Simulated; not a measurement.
# linear Ca chain: one bond drawn out, part 3 of 4

Aim: how does the conductance of a linear Ca chain fall as one bond is opened?

DFT PBE, plane waves, PAW; relaxation of a chain's period (the session's first sound run).

So far, conductance of the junction (G₀): step 4 (the open system, stretch of the bond -0.2 Å) 0.578. Also conductance of the lead as this run defines it (G₀): step 3 (the perfect wire) 0.647.

## 5. The open system, stretch of the bond 0.3 Å

Level of this step: DFT PBE, plane waves, PAW; transmission of a junction in a chain.

The bond is now opened by 0.3 Å, the other bonds kept.

The cell differs from the one that the last finished run ended in (c 47.161 → 47.661 Å).

input.yaml

```yaml
crystal:
  lattice:
    - [12.0, 0.0, 0.0]
    - [0.0, 12.0, 0.0]
    - [0.0, 0.0, 47.6606991827]
  atoms:
    - { symbol: Ca, position: [0.5, 0.5, 0.0] }
    - { symbol: Ca, position: [0.5, 0.5, 0.082808792] }
    - { symbol: Ca, position: [0.5, 0.5, 0.165617584] }
    - { symbol: Ca, position: [0.5, 0.5, 0.248426376] }
    - { symbol: Ca, position: [0.5, 0.5, 0.331235169] }
    - { symbol: Ca, position: [0.5, 0.5, 0.414043961] }
    - { symbol: Ca, position: [0.5, 0.5, 0.503147247] }
    - { symbol: Ca, position: [0.5, 0.5, 0.585956039] }
    - { symbol: Ca, position: [0.5, 0.5, 0.668764831] }
    - { symbol: Ca, position: [0.5, 0.5, 0.751573624] }
    - { symbol: Ca, position: [0.5, 0.5, 0.834382416] }
    - { symbol: Ca, position: [0.5, 0.5, 0.917191208] }
kpoints:
  mp_grid: { grid: [1, 1, 3] }
scf:
  occupations: { method: fermi_dirac, width: 0.05 }
hamiltonian:
  xc: pbe
output:
  transmission:
    e_range: [-2, 2]
    de: 0.035
    kmesh: [1, 1]
    reduced_basis: true
    leads: [[11, 0]]
  dos: { projected: true, e_range: [-4, 3] }
  write_potential: true
  write_density: true
  volumetric_format: npy
```

Launch:

```console
> dft run input.yaml --threads 8 --pin off --max-ram 16384MiB --backend cpu --events-out ev --progress --plain --runs-dir out
```

Numbers of over 12 decimals in the logs are rounded to 6 here.

Log:

```text
[...]
Crystal: 12 atoms, lattice volume = 6863.141 Å³
Basis set: ecut = 420 eV, 134047 PW (Γ)
Bands: 72, of which v1, the nominal top of the filled ones, is band 60 counted from 1 (59 counted from 0)
Symmetry: 16 space group operations
[...]
k-points: 2 of 3
[...]
SCF iter   1: F=—  HF=-21783.400397 eV  |F-HF|=—  |Δ(HF+E_count)|=         —  Δρ=6.68e-4  dr2=1.10e-1  ethr=1.77e-3  ⟨swp⟩=15.0  Hψ=4194  notcnv=0
[...]
SCF iter   7: F=-21783.415375 eV  HF=-21783.415375 eV  |F-HF|=3.92e-8  |Δ(HF+E_count)|=   2.36e-6  Δρ=7.80e-7  dr2=6.76e-8  ethr=8.33e-11  ⟨swp⟩=62.5  Hψ=2099  notcnv=0
SCF 1 converged in 7 iterations: F = -21783.415375 eV  dr2 = 6.76e-8
[...]
transmission: 59 of 354 steps passed
transmission: 118 of 354 steps passed
[...]
transmission: 354 of 354 steps passed
[...]
Second SCF, for the conductance: iteration 1, dr2 8.794e-3 eV
Second SCF, for the conductance: iteration 2, dr2 5.421e-4 eV
Second SCF, for the conductance: iteration 3, dr2 2.229e-4 eV
Second SCF, for the conductance: iteration 4, dr2 2.496e-5 eV
Second SCF, for the conductance: iteration 5, dr2 2.102e-6 eV
Second SCF, for the conductance: iteration 6, dr2 1.605e-7 eV
Second SCF, for the conductance: iteration 7, dr2 2.005e-8 eV
transmission: 59 of 354 steps passed
transmission: 118 of 354 steps passed
[...]
transmission: 354 of 354 steps passed
SCF converged after 7 iterations
Free energy (F): -21783.415375 eV
[...]
Internal energy: -21783.226818 eV  (E = F + TS)
E sigma→0 (E₀):  -21783.321096 eV
Entropy (-TS):   -0.188557 eV (-15.713 meV/atom)
Fermi energy:    -1.590601 eV
[...]
--- Band table (eV) ---
  k-point 0: bands = [... 56 lower, -2.6992, -2.1242, -2.0988, -1.5448, -1.4626, -1.4362, -1.4362, -1.4197, ... 44 higher]
  k-point 1: bands = [... 56 lower, -2.5208, -2.3175, -1.9045, -1.7016, -1.4351, -1.4351, -1.4244, -1.4244, ... 44 higher]
--- Transmission ---
  basis      : 1265 plane waves across, 59 finite elements along
  points     : 1, standing for a mesh of 1 x 1
[...]
filled         : 2.0 meV under the level at which it is neutral
    channels       : 1.000000e0 a spin
[...]
junction   : crystal 0 to crystal 0, -1.97 to 41.74 Å
    transmission   : 9.519399e-1 a spin
[...]
conductance    : 3.1394e13 S/m² at 300 K (3.1641e13 on every other energy)
[...]
resistance     : 3.3173e-3 Ω µm² beyond half of each lead's own
```

Wall time 8.9 min (8 threads of Arm Neoverse V1, shared host); peak memory 14 GiB.

This step gave:

| Item | Value |
| --- | --- |
| energy at zero smearing | -21783.3211 eV |
| transmission at the energy nearest the Fermi level, one spin | 0.9519 |
| step of the lead's Hamiltonian | 0.5 meV |
| conductance of the lead as this run defines it | 0.6511 G₀ |
| conductance of the junction | 0.5835 G₀ |

Table of transmission, one spin by energy, zero at the Fermi level:

```
energy (eV)  transmission, one spin
     -2.000                   0.872
     -1.790                   0.922
     -1.615                   0.945
     -1.405                   0.960
     -1.195                   0.969
     -0.985                   0.976
     -0.810                   0.980
     -0.600                   0.983
     -0.390                   0.986
     -0.215                   0.987
     -0.005                   0.952
      0.205                    2.06
      0.275                    3.19
      0.415                    1.75
      0.555                    3.19
      0.590                    3.03
      0.800                    1.66
      1.010                       0
      1.185                       0
      1.395                       0
      1.605                    1.76
      1.815                    1.86
```

Projected DOS an atom over height of the atomic layer and energy from the Fermi level. Layers: Ca Ca Ca Ca Ca Ca Ca Ca Ca Ca Ca Ca (hydrogen named only where alone); broadened by a Gaussian of 0.15 eV, since few k-points sample the long cell.

Values in states/eV, 22 rows by 12 columns, each cell a mean:
```
0.00 0.00 0.00 0.00 0.00 0.00 0.00 0.00 0.00 0.00 0.00 0.00
0.00 0.00 0.00 0.00 0.00 0.00 0.00 0.00 0.00 0.00 0.00 0.00
0.04 0.04 0.04 0.03 0.02 0.02 0.03 0.04 0.04 0.04 0.04 0.04
0.15 0.15 0.16 0.15 0.12 0.12 0.15 0.16 0.15 0.15 0.15 0.15
0.21 0.21 0.21 0.21 0.19 0.19 0.21 0.21 0.21 0.21 0.21 0.21
0.25 0.24 0.24 0.24 0.22 0.22 0.24 0.24 0.24 0.25 0.25 0.25
0.35 0.36 0.37 0.34 0.31 0.31 0.34 0.37 0.36 0.35 0.33 0.33
0.38 0.43 0.46 0.43 0.37 0.37 0.43 0.46 0.43 0.38 0.34 0.34
0.42 0.36 0.40 0.49 0.48 0.48 0.49 0.40 0.36 0.42 0.48 0.48
0.53 0.42 0.38 0.53 0.50 0.50 0.53 0.38 0.42 0.53 0.45 0.45
0.52 0.58 0.48 0.52 0.61 0.61 0.52 0.48 0.58 0.52 0.53 0.53
0.53 0.61 0.64 0.47 0.72 0.72 0.47 0.64 0.61 0.53 0.61 0.61
0.72 0.63 0.80 0.55 0.87 0.87 0.55 0.80 0.63 0.72 0.69 0.69
0.80 0.90 0.80 0.79 1.06 1.06 0.79 0.80 0.90 0.80 0.86 0.86
1.26 1.21 1.15 1.47 1.26 1.26 1.47 1.15 1.21 1.26 1.22 1.22
1.20 1.19 1.25 1.21 0.78 0.78 1.21 1.25 1.19 1.20 1.19 1.19
0.26 0.27 0.25 0.20 0.11 0.11 0.20 0.25 0.27 0.26 0.26 0.26
0.01 0.01 0.01 0.00 0.00 0.00 0.00 0.01 0.01 0.01 0.01 0.01
0.00 0.00 0.00 0.00 0.00 0.00 0.00 0.00 0.00 0.00 0.00 0.00
0.00 0.00 0.00 0.00 0.00 0.00 0.00 0.00 0.00 0.00 0.00 0.00
0.00 0.00 0.00 0.00 0.00 0.00 0.00 0.00 0.00 0.00 0.00 0.00
0.00 0.00 0.00 0.00 0.00 0.00 0.00 0.00 0.00 0.00 0.00 0.00
```
Columns: height of the atomic layer (Å) from 3.95 to 47.7; rows upwards: energy from the Fermi level (eV) from -3.98 to 1.47.

The conductance is 0.583 G₀, with 1 channel a spin open in the lead; the transmission at the nearest energy alone would give 0.952 G₀, so T(E) varies within the thermal window. The conductance is 1.0 times that of the last run that gave one. The lead's Hamiltonian steps by 0.5 meV, which the program lets pass, though it counts in the error estimate. The largest term of the program's error estimate is 10 %.

## 6. The open system, stretch of the bond 0.7 Å

The bond is now opened by 0.7 Å, the other bonds kept.

The cell differs from the one that the last finished run ended in (c 47.661 → 48.061 Å).

input.yaml, the sections that differ from step 5:

```yaml
crystal:
  lattice:
    - [12.0, 0.0, 0.0]
    - [0.0, 12.0, 0.0]
    - [0.0, 0.0, 48.0606991827]
  atoms:
    - { symbol: Ca, position: [0.5, 0.5, 0.0] }
    - { symbol: Ca, position: [0.5, 0.5, 0.08211959] }
    - { symbol: Ca, position: [0.5, 0.5, 0.164239181] }
    - { symbol: Ca, position: [0.5, 0.5, 0.246358771] }
    - { symbol: Ca, position: [0.5, 0.5, 0.328478362] }
    - { symbol: Ca, position: [0.5, 0.5, 0.410597952] }
    - { symbol: Ca, position: [0.5, 0.5, 0.507282458] }
    - { symbol: Ca, position: [0.5, 0.5, 0.589402048] }
    - { symbol: Ca, position: [0.5, 0.5, 0.671521638] }
    - { symbol: Ca, position: [0.5, 0.5, 0.753641229] }
    - { symbol: Ca, position: [0.5, 0.5, 0.835760819] }
    - { symbol: Ca, position: [0.5, 0.5, 0.91788041] }
# kpoints, scf, hamiltonian, output: as in step 5
```

Log:

```text
[...]
Crystal: 12 atoms, lattice volume = 6920.741 Å³
Basis set: ecut = 420 eV, 135281 PW (Γ)
Bands: 72, of which v1, the nominal top of the filled ones, is band 60 counted from 1 (59 counted from 0)
Symmetry: 16 space group operations
[...]
k-points: 2 of 3
[...]
points     : 1, standing for a mesh of 1 x 1
[...]
filled         : 5.7 meV under the level at which it is neutral
    channels       : 1.000000e0 a spin
[...]
junction   : crystal 0 to crystal 0, -1.97 to 42.14 Å
    transmission   : 8.289117e-1 a spin
[...]
conductance    : 2.8228e13 S/m² at 300 K (2.8543e13 on every other energy)
[...]
resistance     : 7.4665e-3 Ω µm² beyond half of each lead's own
[key lines of the parts left out:]
SCF converged after 8 iterations
Free energy (F): -21783.329481 eV
Fermi energy:    -1.614462 eV
```

Wall time 9.3 min (8 threads); peak memory 14 GiB; 37 min of CPU time.

The conductance is 0.525 G₀, with 1 channel a spin open in the lead; the transmission at the nearest energy alone would give 0.829 G₀, so T(E) varies within the thermal window. The conductance is 0.90 times that of the last run that gave one. The lead's Hamiltonian steps by 1.1 meV, which the program lets pass, though it counts in the error estimate. The largest term of the program's error estimate is 8 %.

## 7. Transmission between the leads, stretch of the bond 1.2 Å

The bond is now opened by 1.2 Å, the other bonds kept.

The cell differs from the one that the last finished run ended in (c 48.061 → 48.561 Å).

input.yaml, the sections that differ from step 6:

```yaml
crystal:
  lattice:
    - [12.0, 0.0, 0.0]
    - [0.0, 12.0, 0.0]
    - [0.0, 0.0, 48.5606991827]
  atoms:
    - { symbol: Ca, position: [0.5, 0.5, 0.0] }
    - { symbol: Ca, position: [0.5, 0.5, 0.081274055] }
    - { symbol: Ca, position: [0.5, 0.5, 0.16254811] }
    - { symbol: Ca, position: [0.5, 0.5, 0.243822165] }
    - { symbol: Ca, position: [0.5, 0.5, 0.32509622] }
    - { symbol: Ca, position: [0.5, 0.5, 0.406370275] }
    - { symbol: Ca, position: [0.5, 0.5, 0.512355671] }
    - { symbol: Ca, position: [0.5, 0.5, 0.593629725] }
    - { symbol: Ca, position: [0.5, 0.5, 0.67490378] }
    - { symbol: Ca, position: [0.5, 0.5, 0.756177835] }
    - { symbol: Ca, position: [0.5, 0.5, 0.83745189] }
    - { symbol: Ca, position: [0.5, 0.5, 0.918725945] }
# kpoints, scf, hamiltonian, output: as in step 6
```

Log:

```text
[...]
Crystal: 12 atoms, lattice volume = 6992.741 Å³
Basis set: ecut = 420 eV, 136515 PW (Γ)
Bands: 72, of which v1, the nominal top of the filled ones, is band 60 counted from 1 (59 counted from 0)
Symmetry: 16 space group operations
[...]
k-points: 2 of 3
[...]
points     : 1, standing for a mesh of 1 x 1
[...]
filled         : 10.8 meV under the level at which it is neutral
    channels       : 1.000000e0 a spin
[...]
junction   : crystal 0 to crystal 0, -1.97 to 42.64 Å
    transmission   : 6.394246e-1 a spin
[...]
conductance    : 2.3079e13 S/m² at 300 K (2.3238e13 on every other energy)
[...]
resistance     : 1.6416e-2 Ω µm² beyond half of each lead's own
[key lines of the parts left out:]
SCF converged after 8 iterations
Free energy (F): -21783.206508 eV
Fermi energy:    -1.639255 eV
```

The job ended after 10 min (8 threads; peak memory 14 GiB; 42 min of CPU time).

Transmission, one spin against energy, zero at the Fermi level:

energy (eV), transmission, one spin and a bar:
```
   -2.000       0.16 ####
   -1.895       0.21 ######
   -1.790       0.26 #######
   -1.685       0.31 #########
   -1.615       0.35 ##########
   -1.510       0.39 ###########
   -1.405       0.44 ############
   -1.300       0.48 #############
   -1.195       0.52 ##############
   -1.090       0.55 ###############
   -0.985       0.58 ################
   -0.915       0.61 #################
   -0.810       0.63 #################
   -0.705       0.66 ##################
   -0.600       0.68 ###################
   -0.495       0.71 ####################
   -0.390       0.73 ####################
   -0.285       0.75 #####################
   -0.215       0.76 #####################
   -0.110       0.77 #####################
   -0.005       0.64 ##################
    0.100       0.72 ####################
    0.205       0.88 ########################
    0.275       0.92 #########################
    0.310       0.87 ########################
    0.415       0.83 #######################
    0.485       0.75 #####################
    0.590       0.49 #############
    0.695       0.42 ############
    0.765       0.68 ###################
    0.800       0.67 ###################
    0.905       0.00 
    1.010       0.00 
    1.115       0.00 
    1.185       0.00 
    1.290       0.00 
    1.395       0.00 
    1.500       0.50 ##############
    1.605       0.82 #######################
    1.710       0.96 ##########################
    1.815       1.04 #############################
    1.885       1.09 ##############################
```

The conductance is 0.429 G₀, with 1 channel a spin open in the lead; the transmission at the nearest energy alone would give 0.639 G₀, so T(E) varies within the thermal window. The conductance is 0.82 times that of the last run that gave one. The lead's Hamiltonian steps by 1.6 meV, which the program lets pass, though it counts in the error estimate. The largest term of the program's error estimate is 15 %.

## 8. The open system, stretch of the bond 1.8 Å

The bond is now opened by 1.8 Å, the other bonds kept.

The cell differs from the one that the last finished run ended in (c 48.561 → 49.161 Å).

input.yaml

```yaml
crystal:
  lattice:
    - [12.0, 0.0, 0.0]
    - [0.0, 12.0, 0.0]
    - [0.0, 0.0, 49.1606991827]
  atoms:
    - { symbol: Ca, position: [0.5, 0.5, 0.0] }
    - { symbol: Ca, position: [0.5, 0.5, 0.080282116] }
    - { symbol: Ca, position: [0.5, 0.5, 0.160564231] }
    - { symbol: Ca, position: [0.5, 0.5, 0.240846347] }
    - { symbol: Ca, position: [0.5, 0.5, 0.321128462] }
    - { symbol: Ca, position: [0.5, 0.5, 0.401410578] }
    - { symbol: Ca, position: [0.5, 0.5, 0.518307307] }
    - { symbol: Ca, position: [0.5, 0.5, 0.598589422] }
    - { symbol: Ca, position: [0.5, 0.5, 0.678871538] }
    - { symbol: Ca, position: [0.5, 0.5, 0.759153653] }
    - { symbol: Ca, position: [0.5, 0.5, 0.839435769] }
    - { symbol: Ca, position: [0.5, 0.5, 0.919717884] }
kpoints:
  mp_grid: { grid: [1, 1, 3] }
scf:
  occupations: { method: fermi_dirac, width: 0.05 }
hamiltonian:
  xc: pbe
output:
  transmission:
    e_range: [-2, 2]
    de: 0.035
    kmesh: [1, 1]
    reduced_basis: true
    leads: [[11, 0]]
  dos: { projected: true, e_range: [-4, 3] }
  write_potential: true
  write_density: true
  volumetric_format: npy
  elf: true
```

Log:

```text
[...]
Crystal: 12 atoms, lattice volume = 7079.141 Å³
Basis set: ecut = 420 eV, 138277 PW (Γ)
Bands: 72, of which v1, the nominal top of the filled ones, is band 60 counted from 1 (59 counted from 0)
Symmetry: 16 space group operations
[...]
k-points: 2 of 3
[...]
points     : 1, standing for a mesh of 1 x 1
[...]
filled         : 17.3 meV under the level at which it is neutral
    channels       : 1.000000e0 a spin
[...]
junction   : crystal 0 to crystal 0, -1.97 to 43.24 Å
    transmission   : 4.123808e-1 a spin
[...]
conductance    : 1.5639e13 S/m² at 300 K (1.5596e13 on every other energy)
[...]
resistance     : 3.8377e-2 Ω µm² beyond half of each lead's own
[key lines of the parts left out:]
SCF converged after 8 iterations
Free energy (F): -21783.089519 eV
Fermi energy:    -1.661090 eV
```

Wall time 9.5 min (8 threads); peak memory 12 GiB; 39 min of CPU time.

Table of transmission, one spin by energy, zero at the Fermi level:

```
energy (eV)  transmission, one spin
      -2.00                  0.0465
      -1.90                  0.0641
      -1.79                  0.0844
      -1.69                   0.107
      -1.58                   0.132
      -1.48                   0.158
      -1.37                   0.185
      -1.23                   0.222
      -1.12                   0.250
      -1.02                   0.278
      -0.92                   0.307
      -0.81                   0.335
      -0.70                   0.364
      -0.60                   0.393
      -0.49                   0.422
      -0.39                   0.451
      -0.28                   0.478
      -0.18                   0.501
      -0.11                   0.510
      -0.07                   0.508
      -0.01                   0.412
       0.07                       0
       0.17                   0.612
       0.20                   0.645
       0.28                   0.629
       0.38                   0.574
       0.48                   0.467
       0.59                   0.212
       0.69                  0.0984
       0.80                   0.262
       0.91                       0
       1.01                       0
       1.11                       0
       1.22                       0
       1.36                       0
       1.47                       0
       1.57                   0.401
       1.68                   0.522
       1.78                   0.599
       1.89                   0.650
       1.99                   0.875
```

The conductance is 0.291 G₀, with 1 channel a spin open in the lead; the transmission at the nearest energy alone would give 0.412 G₀, so T(E) varies within the thermal window. The conductance is 0.68 times that of the last run that gave one. The lead's Hamiltonian steps by 1.8 meV, which the program lets pass, though it counts in the error estimate. The largest term of the program's error estimate is 24 %.

[end of part 3 of 4]

[Logs are printed without paths, hosts, clocks, repeated set-up lines and the standing remarks that a program may print on its own settings, such as how far it seeks lower states.]

[Hosts, paths, dates, database ids (printed as entryN), source tags and the programs' standing remarks are cut or masked in the printed files.]
